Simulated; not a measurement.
# Hf2CCl2 MXene monolayer in a perpendicular field

Aim: how the Hf2CCl2 MXene monolayer screens a field along its normal, and what the field does to its bands. A positive field points along +c.

Program: an electronic-structure code. Level of theory: plane-wave DFT, PBE-D3(BJ), built-in PAW, in the first sound run; inputs show where later runs differ. Results are calculated unless marked as measured.

### 1. The structure

The cell holds 5 atoms: 2 Cl, 2 Hf and 1 C. Its edges and angles: a = 3.289 Å, b = 3.289 Å, c = 43.233 Å, α = 90.0°, β = 90.0°, γ = 120.0°. Vacuum lies along c.

### 2. Relaxation

The starting cell is a guess, so the in-plane lattice and the atoms are relaxed first, with the slab cut off from its images along the normal.

input.yaml

```yaml
crystal:
  lattice:
    - [3.289, 0.0, 0.0]
    - [-1.6445, 2.848357553, 0.0]
    - [0.0, 0.0, 43.2328385146]
  atoms:
    - { symbol: Cl, position: [0.3333333333, 0.6666666667, 0.4290719887] }
    - { symbol: Hf, position: [0.6666666667, 0.3333333333, 0.4699822677] }
    - { symbol: C, position: [0.0, 0.0, 0.5] }
    - { symbol: Hf, position: [0.3333333333, 0.6666666667, 0.5300177323] }
    - { symbol: Cl, position: [0.6666666667, 0.3333333333, 0.5709280113] }
  periodic: [true, true, false]
kpoints:
  mp_grid: { grid: [12, 12, 1] }
hamiltonian:
  xc: pbe
  dispersion: d3bj
scf:
  occupations: { method: fermi_dirac, width: 0.05 }
  convergence: { dr2_threshold: 1.0e-09 }
relax:
  f_tol: 0.004
  max_steps: 90
  cell: {}
output:
  write_potential: true
  write_density: true
  volumetric_format: npy
```

Run with:

```
$ dft run input.yaml --threads 4 --pin off --max-ram 6144MiB --backend cpu --events-out ev --progress --plain --runs-dir out
```

Numbers of over 12 decimals in the logs are rounded to 6 here.

The log of the run:

```text
Warning: relax.cell: scf.convergence.dr2_threshold = 1e-9 eV is looser than the 1.92109318284e-10 eV advised for a relaxation that steers and ends on the stress (1e-10 eV for each atom of the cell: 5, times the square of relax.cell.stress_2d_tol = 0.05 N/m over 16.1 Å (the atoms' height at the walk's start and 5 Å past either face), 3.099e-2 GPa, over a crystal's default 0.05). What an SCF threshold leaves in a stress goes as its square root, and in the free energy as the threshold itself, and one threshold admits the most on a small cell: [figures from the program's tests cut] Set scf.convergence.dr2_threshold to 1.92109318284e-10 eV or tighter. [rest of the remark cut]
Engine: dft, x86_64-unknown-linux-gnu
Pseudopotentials: kind: paw
Pseudopotential: Cl, paw, valence charge 7, recommended cutoff 420 eV (normal), Cl.paw
Pseudopotential: Hf, paw, valence charge 26, recommended cutoff 420 eV (normal), Hf.paw
Pseudopotential: C, paw, valence charge 4, recommended cutoff 420 eV (normal), C.paw
Functional definition: PBE
  parameter kappa = 0.804
  parameter beta = 0.066725
  exchange = pbe_x(kappa = kappa, mu = beta*pi^2/3)
  correlation = pbe_c(beta = beta)
Crystal: 5 atoms, lattice volume = 405.016 Å³
Basis set: ecut = 420 eV, 8101 PW (Γ), exchange–correlation on 48×48×600 points (8 copies of the dense FFT grid, shifted against one another)
Bands: 42, of which v1, the nominal top of the filled ones, is band 35 counted from 1 (34 counted from 0)
Symmetry: 12 space group operations
Space group: P-3m1 (ITA 164), of the structure as read, at distance tolerance 7.4e-5 Å
k-points: 19 of 144
Non-local potential: Cl, projectors of the file, l = 0: 2, l = 1: 2, l = 2: 2
Non-local potential: Hf, projectors of the file, l = 0: 3, l = 1: 2, l = 2: 2, l = 3: 3
Non-local potential: C, projectors of the file, l = 0: 2, l = 1: 2, l = 2: 1
PAW form: soft (Blöchl's): semilocal exchange-correlation on the pseudo side does not see the compensation charge
PAW one-centre angular grid: Cl, 110 points (default); XC on 64 Gauss nodes
PAW one-centre angular grid: Hf, 590 points (default); XC on 64 Gauss nodes
PAW one-centre angular grid: C, 110 points (default); XC on 64 Gauss nodes
Initial density: superposition of atomic densities (neutral atoms: chi_scale 0, normalization atom), corrected by the library's trained network
Initial wavefunctions: pseudopotential atomic-orbital guess
Functional: x = pbe(κ = 0.804, μ = 0.219515), c = pbe(β = 0.066725)
SCF iter   1: F=—  HF=-33860.885708 eV  |F-HF|=—  |Δ(HF+E_count)|=         —  Δρ=2.13e-3  dr2=7.08e-2  ethr=1.77e-3  ⟨swp⟩=13.8  Hψ=5220  notcnv=0  defer=3
preconditioner: auto → LDOS  [insulator: Δε(μ)=0.141 eV  Ē_g=16.804 eV  σ=0.050 eV  W_gap=0.56  n_scr=28 (ndim 8)  ℏωp=15.0 eV  f_vac=0.783  D(μ)=1.47/eV (n_scr^D=10)  ε∞_Penn≈1.8  β→1.0]
SCF iter   2: F=—  HF=-33860.879905 eV  |F-HF|=—  |Δ(HF+E_count)|=   5.80e-3  Δρ=1.93e-3  dr2=2.61e-2  ethr=1.01e-4  ⟨swp⟩=4.1  Hψ=1963  notcnv=0  defer=31
SCF iter   3: F=—  HF=-33860.874486 eV  |F-HF|=—  |Δ(HF+E_count)|=   5.42e-3  Δρ=2.92e-4  dr2=7.67e-4  ethr=3.72e-5  ⟨swp⟩=3.0  Hψ=1325  notcnv=0  defer=31
SCF iter   4: F=—  HF=-33860.874494 eV  |F-HF|=—  |Δ(HF+E_count)|=   7.23e-6  Δρ=8.34e-5  dr2=3.35e-5  ethr=1.10e-6  ⟨swp⟩=3.3  Hψ=1871  notcnv=0  defer=31
SCF iter   5: F=—  HF=-33860.874524 eV  |F-HF|=—  |Δ(HF+E_count)|=   3.01e-5  Δρ=3.78e-5  dr2=3.28e-6  ethr=4.78e-8  ⟨swp⟩=3.3  Hψ=1874  notcnv=0  defer=31
SCF iter   6: F=—  HF=-33860.874314 eV  |F-HF|=—  |Δ(HF+E_count)|=   2.10e-4  Δρ=1.52e-5  dr2=9.22e-7  ethr=4.68e-9  ⟨swp⟩=3.6  Hψ=2091  notcnv=0  defer=31
SCF iter   7: F=—  HF=-33860.874314 eV  |F-HF|=—  |Δ(HF+E_count)|=   1.91e-7  Δρ=4.90e-6  dr2=6.67e-8  ethr=1.32e-9  ⟨swp⟩=3.5  Hψ=1931  notcnv=0  defer=31
SCF iter   8: F=—  HF=-33860.874314 eV  |F-HF|=—  |Δ(HF+E_count)|=   1.55e-7  Δρ=1.68e-6  dr2=7.69e-9  ethr=9.53e-11  ⟨swp⟩=3.3  Hψ=1891  notcnv=0  defer=31
SCF iter   9: F=-33860.874314 eV  HF=-33860.874314 eV  |F-HF|=4.07e-9  |Δ(HF+E_count)|=   4.25e-8  Δρ=3.43e-7  dr2=2.90e-10  ethr=1.43e-12  ⟨swp⟩=16.5  Hψ=8945  notcnv=0
SCF 1 converged in 9 iterations: F = -33860.874314 eV  dr2 = 2.90e-10
  greatest PAW one-centre occupation: 0.998 electrons in one spin orbital (limit 2), on the Hf atom at site 3 (counted from 0), in its partial waves of l = 0
relax step   1: F+E_penalty+E_count = -33860.87431403 eV  Δ(F+E_penalty+E_count) = +0.000e0 eV  max|allowed force component| = 2.087e0 eV/Å  Δτ_max = 0.0000 Å  P = +2.837 N/m  Ω = 405.016 Å³  fix = [c, alpha, beta]  reactions: c +0.000 N/m  (9 SCF iters, accepted)
Crystal: 5 atoms, lattice volume = 418.367 Å³
Basis set: ecut = 420 eV, 8293 PW (Γ), exchange–correlation on 48×48×600 points (8 copies of the dense FFT grid, shifted against one another)
Initial density: handed on by an earlier stage of this run
Initial wavefunctions: those handed on with the density
iter 1 solved again at ethr=2.94e-4 eV; its pass at ethr=3.10e-3 eV (dr2=2.06e-1 eV) is discarded
SCF iter   1: F=—  HF=-33861.025261 eV  |F-HF|=—  |Δ(HF+E_count)|=         —  Δρ=7.90e-3  dr2=2.09e-1  ethr=2.94e-4  ⟨swp⟩=3.7  Hψ=6126  notcnv=0
preconditioner: auto → LDOS  [metal: Δε(μ)=0.067 eV  Ē_g=16.843 eV  σ=0.050 eV  W_gap=0.30  n_scr=26 (ndim 8)  ℏωp=14.7 eV  f_vac=0.791  D(μ)=0.63/eV (n_scr^D=6)  β→1.0]
SCF iter   2: F=—  HF=-33861.078130 eV  |F-HF|=—  |Δ(HF+E_count)|=   5.29e-2  Δρ=7.32e-3  dr2=3.52e-1  ethr=2.94e-4  ⟨swp⟩=5.9  Hψ=2478  notcnv=0  defer=6
SCF iter   3: F=—  HF=-33860.984458 eV  |F-HF|=—  |Δ(HF+E_count)|=   9.37e-2  Δρ=1.10e-3  dr2=5.13e-3  ethr=2.94e-4  ⟨swp⟩=4.3  Hψ=1841  notcnv=0  defer=30
SCF iter   4: F=—  HF=-33860.984201 eV  |F-HF|=—  |Δ(HF+E_count)|=   2.57e-4  Δρ=3.97e-4  dr2=1.52e-3  ethr=7.33e-6  ⟨swp⟩=3.4  Hψ=2027  notcnv=0  defer=29
SCF iter   5: F=—  HF=-33860.983892 eV  |F-HF|=—  |Δ(HF+E_count)|=   3.10e-4  Δρ=1.19e-4  dr2=5.01e-5  ethr=2.18e-6  ⟨swp⟩=3.0  Hψ=1604  notcnv=0  defer=29
SCF iter   6: F=—  HF=-33860.983934 eV  |F-HF|=—  |Δ(HF+E_count)|=   4.17e-5  Δρ=5.22e-5  dr2=1.05e-5  ethr=7.16e-8  ⟨swp⟩=3.8  Hψ=1990  notcnv=0  defer=29
SCF iter   7: F=—  HF=-33860.983929 eV  |F-HF|=—  |Δ(HF+E_count)|=   4.40e-6  Δρ=1.20e-5  dr2=3.52e-7  ethr=1.51e-8  ⟨swp⟩=3.5  Hψ=1823  notcnv=0  defer=29
SCF iter   8: F=—  HF=-33860.983720 eV  |F-HF|=—  |Δ(HF+E_count)|=   2.10e-4  Δρ=4.07e-6  dr2=6.37e-8  ethr=5.03e-10  ⟨swp⟩=3.4  Hψ=2030  notcnv=0  defer=29
SCF iter   9: F=—  HF=-33860.983720 eV  |F-HF|=—  |Δ(HF+E_count)|=   2.93e-8  Δρ=1.23e-6  dr2=6.22e-9  ethr=9.10e-11  ⟨swp⟩=3.0  Hψ=1749  notcnv=0  defer=29
[...]
SCF iter   4: F=—  HF=-33861.163538 eV  |F-HF|=—  |Δ(HF+E_count)|=   1.66e-4  Δρ=1.39e-4  dr2=1.23e-4  ethr=1.73e-6  ⟨swp⟩=3.7  Hψ=2036  notcnv=0  defer=30
SCF iter   5: F=—  HF=-33861.163449 eV  |F-HF|=—  |Δ(HF+E_count)|=   8.85e-5  Δρ=9.69e-5  dr2=2.23e-5  ethr=1.76e-7  ⟨swp⟩=3.0  Hψ=1741  notcnv=0  defer=30
SCF iter   6: F=—  HF=-33861.163459 eV  |F-HF|=—  |Δ(HF+E_count)|=   9.94e-6  Δρ=2.25e-5  dr2=2.44e-6  ethr=3.19e-8  ⟨swp⟩=3.2  Hψ=1852  notcnv=0  defer=30
SCF iter   7: F=—  HF=-33861.163243 eV  |F-HF|=—  |Δ(HF+E_count)|=   2.17e-4  Δρ=7.58e-6  dr2=2.53e-7  ethr=3.48e-9  ⟨swp⟩=3.5  Hψ=1948  notcnv=0  defer=30
SCF iter   8: F=—  HF=-33861.163243 eV  |F-HF|=—  |Δ(HF+E_count)|=   7.01e-8  Δρ=3.16e-6  dr2=4.32e-8  ethr=3.61e-10  ⟨swp⟩=3.1  Hψ=1566  notcnv=0  defer=30
SCF iter   9: F=—  HF=-33861.163243 eV  |F-HF|=—  |Δ(HF+E_count)|=   5.25e-8  Δρ=1.22e-6  dr2=4.14e-9  ethr=6.17e-11  ⟨swp⟩=3.5  Hψ=1826  notcnv=0  defer=30
SCF iter  10: F=-33861.163243 eV  HF=-33861.163243 eV  |F-HF|=8.30e-9  |Δ(HF+E_count)|=   1.09e-8  Δρ=4.14e-7  dr2=3.40e-10  ethr=1.43e-12  ⟨swp⟩=12.3  Hψ=7082  notcnv=0
SCF 3 converged in 10 iterations: F = -33861.163243 eV  dr2 = 3.40e-10
relax step   3: F+E_penalty+E_count = -33861.16324297 eV  Δ(F+E_penalty+E_count) = -1.795e-1 eV  max|allowed force component| = 4.624e-1 eV/Å  Δτ_max = 0.0899 Å  P = +1.022 N/m  Ω = 421.754 Å³  energy of the carried Pulay correction = -1.894e-3 eV  fix = [c, alpha, beta]  reactions: c +0.000 N/m  (10 SCF iters, accepted)
[...]
relax step   4: F+E_penalty+E_count = -33861.17584823 eV  Δ(F+E_penalty+E_count) = -1.261e-2 eV  max|allowed force component| = 7.975e-2 eV/Å  Δτ_max = 0.0300 Å  P = +0.263 N/m  Ω = 426.825 Å³  energy of the carried Pulay correction = -2.453e-3 eV  fix = [c, alpha, beta]  reactions: c +0.000 N/m  (8 SCF iters, accepted)
[...]
relax step   5: F+E_penalty+E_count = -33861.17640529 eV  Δ(F+E_penalty+E_count) = -5.571e-4 eV  max|allowed force component| = 7.308e-3 eV/Å  Δτ_max = 0.0072 Å  P = -0.051 N/m  Ω = 427.476 Å³  energy of the carried Pulay correction = -2.524e-3 eV  fix = [c, alpha, beta]  reactions: c -0.000 N/m  (8 SCF iters, accepted)
[...]
relax step   6: F+E_penalty+E_count = -33861.17642589 eV  Δ(F+E_penalty+E_count) = -2.060e-5 eV  max|allowed force component| = 2.243e-4 eV/Å  Δτ_max = 0.0009 Å  P = -0.001 N/m  Ω = 427.379 Å³  energy of the carried Pulay correction = -2.513e-3 eV  fix = [c, alpha, beta]  reactions: c -0.000 N/m  (7 SCF iters, accepted)
Initial wavefunctions: pseudopotential atomic-orbital guess (no wavefunctions were taken with the density)
iter 1 solved again at ethr=2.49e-7 eV; its pass at ethr=3.10e-3 eV (dr2=1.74e-4 eV) is discarded
SCF iter   1: F=—  HF=-33861.180055 eV  |F-HF|=—  |Δ(HF+E_count)|=         —  Δρ=6.79e-5  dr2=3.79e-6  ethr=2.49e-7  ⟨swp⟩=6.3  Hψ=8913  notcnv=0
preconditioner: auto → LDOS  [insulator: Δε(μ)=0.226 eV  Ē_g=16.790 eV  σ=0.050 eV  W_gap=0.69  n_scr=26 (ndim 8)  ℏωp=14.6 eV  f_vac=0.789  D(μ)=0.78/eV (n_scr^D=6)  ε∞_Penn≈1.8  β→1.0]
SCF iter   2: F=—  HF=-33861.179913 eV  |F-HF|=—  |Δ(HF+E_count)|=   1.42e-4  Δρ=4.41e-5  dr2=1.01e-5  ethr=5.41e-9  ⟨swp⟩=4.3  Hψ=2574  notcnv=0
SCF iter   3: F=—  HF=-33861.179906 eV  |F-HF|=—  |Δ(HF+E_count)|=   6.59e-6  Δρ=1.23e-5  dr2=9.80e-7  ethr=5.41e-9  ⟨swp⟩=3.3  Hψ=1901  notcnv=0
SCF iter   4: F=—  HF=-33861.179906 eV  |F-HF|=—  |Δ(HF+E_count)|=   2.20e-7  Δρ=3.04e-6  dr2=4.35e-8  ethr=1.40e-9  ⟨swp⟩=3.2  Hψ=1815  notcnv=0
SCF iter   5: F=—  HF=-33861.179906 eV  |F-HF|=—  |Δ(HF+E_count)|=   2.92e-8  Δρ=7.29e-7  dr2=1.21e-9  ethr=6.22e-11  ⟨swp⟩=3.2  Hψ=1863  notcnv=0
SCF iter   6: F=-33861.179906 eV  HF=-33861.179906 eV  |F-HF|=4.98e-9  |Δ(HF+E_count)|=   4.06e-8  Δρ=1.99e-7  dr2=8.94e-11  ethr=1.43e-12  ⟨swp⟩=18.6  Hψ=7893  notcnv=0
SCF 7 converged in 6 iterations: F = -33861.179906 eV  dr2 = 8.94e-11
relax step   7: F+E_penalty+E_count = -33861.17990602 eV  Δ(F+E_penalty+E_count) = -3.480e-3 eV  max|allowed force component| = 2.347e-3 eV/Å  Δτ_max = 0.0000 Å  P = +0.047 N/m  Ω = 427.379 Å³  fix = [c, alpha, beta]  reactions: c +0.000 N/m  stress off target by 4.72e-2 N/m on what of the cell is left free  SCF on the basis re-selected at this cell (its energy is not comparable with the rows above)  (6 SCF iters)
basis re-selected at this cell: Δ(F+E_penalty+E_count) = -3.480e-3 eV, ΔP = +0.048 N/m vs the last step (what re-selecting the basis moved, of the pressure what is left beyond the Pulay correction that the steps carried, after the strain that the cell walked since its last selection, with what the two solves' SCF thresholds leave and, on support functions, any second-order correction that the steps lacked; it is no m [...]
WARN: The output density's exchange-correlation potential varies sharply where the density is thin. Do not read a vacuum level from v_tot or v_xc, or from such a field of the output density. On a cell that repeats whose density bears no net charge and no dipole along the vacuum's axis use v_es (v_loc + v_h of the components); under efield.dipole_correction with no amplitude use v_es + v_field, which holds any externa [...]
SCF converged after 6 iterations
Free energy (F): -33861.179906 eV
Harris-Foulkes:  -33861.179906 eV  (|F-HF|=4.98e-9)
Internal energy: -33861.173135 eV  (E = F + TS)
E sigma→0 (E₀):  -33861.176521 eV
Entropy (-TS):   -0.006771 eV (-1.354 meV/atom)
Fermi energy:    -3.884114 eV
--- Per-component energies (eV) ---
  E_band       = -1432.736859
  E_kinetic    = 1261.380339
  E_local      = -407396.607918  (includes V_loc(G=0)·N_el)
  E_nonlocal   = -2404.483083
  E_hartree    = 202549.162849
  E_xc         = -864.518675
  E_vxc        = -839.233735  (∫ρ·V_xc dr)
  E_paw        = -15272.020157  (= ΣΔE_a)
  E_vpaw       = 2847.879978  (= ΣTr[D̂ρ^β])
  E_aug_tail   = 0.000186  (compensation charges beyond the density's cutoff)
  E_ewald      = 188267.215939
  E_disp       = -1.302615  (pairwise vdW)
  E_smearing   = -0.006771  (= −TS)
  E_closure    = -0.000000  (closes the sum)
  Σ components = -33861.179906   (vs F -33861.179906, Δ=0.00e0)
--- Forces (eV/Å), atoms counted from 1 ---
  atom   1  Cl     0.00000000     0.00000000     0.00013559
  atom   2  Hf    -0.00000000    -0.00000000     0.00234705
  atom   3  C      0.00000000     0.00000000     0.00000000
  atom   4  Hf     0.00000000     0.00000000    -0.00234705
  atom   5  Cl    -0.00000000    -0.00000000    -0.00013559
  max |Σ_I F_I| component: 1.63e-19 eV/Å
--- 2D stress c σ (N/m, compression-positive) ---
        0.047154      -0.000000      -0.000000
        0.000000       0.047154      -0.000000
       -0.000000      -0.000000       0.000000
  P = ½ c Tr σ = 0.0472 N/m
--- Band table (eV; the first three rows and the last of 19) ---
  k-point 0: bands = [... 31 lower, -7.9832, -6.8558, -6.8558, -3.8165, -3.8165, -3.2210, -1.8252, -1.3322, ... 3 higher]
  k-point 1: bands = [... 31 lower, -7.8835, -7.1716, -6.9361, -4.0635, -3.6520, -3.1636, -1.6952, -1.3296, ... 3 higher]
  k-point 2: bands = [... 31 lower, -7.8285, -7.6651, -7.0813, -4.6432, -3.2041, -3.0061, -1.8930, -1.2229, ... 3 higher]
  k-point 18: bands = [... 31 lower, -8.2687, -8.2687, -7.2170, -3.3387, -2.9078, -2.9078, -1.0560, -0.3354, ... 3 higher]
  the weakly bound empty levels are not read free of the cell's end (no_gap_told)
--- Relaxed structure (6 steps of the walk, 6 accepted, 1 SCFs on fresh bases) ---
  F+E_penalty+E_count = -33861.17990602 eV   max|allowed force component| = 2.347e-3 eV/Å   (the final SCF, on the basis selected at the relaxed cell)
  cell:  # Å, volume = 427.3788 Å³
    - [3.378581, 0.0, 0]
    - [-1.689290, 2.925937, 0]
    - [0, 0, 43.2328385146]
  atoms:
    - { symbol: Cl, position: [0.333333, 0.666667, 0.431557] }
    - { symbol: Hf, position: [0.666667, 0.333333, 0.472940] }
    - { symbol: C, position: [0, 0, 0.5] }
    - { symbol: Hf, position: [0.333333, 0.666667, 0.527060] }
    - { symbol: Cl, position: [0.666667, 0.333333, 0.568443] }
```

Run time: 50 s. Hardware: 4 threads of Intel Xeon Platinum 8259CL at 2.50GHz (Skylake/Cascade Lake), shared host; peak memory 1.1 GiB; 2.9 min of CPU time.

Step by step:

| step | energy less that of the first step (eV) | largest force component (eV/Å) | volume (Å³) |
| --- | --- | --- | --- |
| 1 | 0.0000 | 2.0868 | 405.02 |
| 2 | -0.1094 | 2.5380 | 418.37 |
| 3 | -0.2889 | 0.4624 | 421.75 |
| 4 | -0.3015 | 0.0798 | 426.83 |
| 5 | -0.3021 | 0.0073 | 427.48 |
| 6 | -0.3021 | 0.0002 | 427.38 |
| 7* | -0.3056 | 0.0023 | 427.38 |

Relaxation steps marked * repeat the geometry before them on a plane-wave basis chosen anew for their cell, so energy and pressure can jump there.

The run keeps the 12 symmetry operations that it works with, so distortions that break them were not tested.

| cell as run | before | after | change |
| --- | --- | --- | --- |
| a (Å) | 3.289 | 3.379 | +2.7 % |
| b (Å) | 3.289 | 3.379 | +2.7 % |

The atoms that moved most (Å, along periodic axes as changes of fractional coordinates times the final cell, across vacuum about the mean position):

| atom | dx | dy | dz | length |
| --- | --- | --- | --- | --- |
| Hf4 | 0.000 | 0.000 | -0.128 | 0.128 |
| Hf2 | 0.000 | 0.000 | 0.128 | 0.128 |
| Cl5 | 0.000 | 0.000 | -0.107 | 0.107 |
| Cl1 | 0.000 | 0.000 | 0.107 | 0.107 |

Final coordinates:

```xyz
5
Lattice="3.3786 0.0000 0.0000 -1.6893 2.9259 0.0000 0.0000 0.0000 43.2328" Properties=species:S:1:pos:R:3
Cl    0.0000    1.9506   18.6574
Hf    1.6893    0.9753   20.4466
C     0.0000    0.0000   21.6164
Hf    0.0000    1.9506   22.7863
Cl    1.6893    0.9753   24.5754
```

Numbers from this step:

| Item | Value |
| --- | --- |
| energy at zero smearing | -33861.1765 eV |

The lattice constant a goes from 3.289 to 3.379 Å.

(Continued in part 2 of 3.)

[Logs are printed without paths, hosts, clocks, repeated set-up lines and the standing remarks that a program may print on its own settings, such as how far it seeks lower states.]

[Hosts, paths, dates, database ids (printed as entryN), source tags and the programs' standing remarks are cut or masked in the printed files.]

[Maps of the electrostatic potential energy from the program leave out the sawtooth potential of an applied field or a dipole correction, so their vacuum need not be flat; planar profiles and work functions include it.]
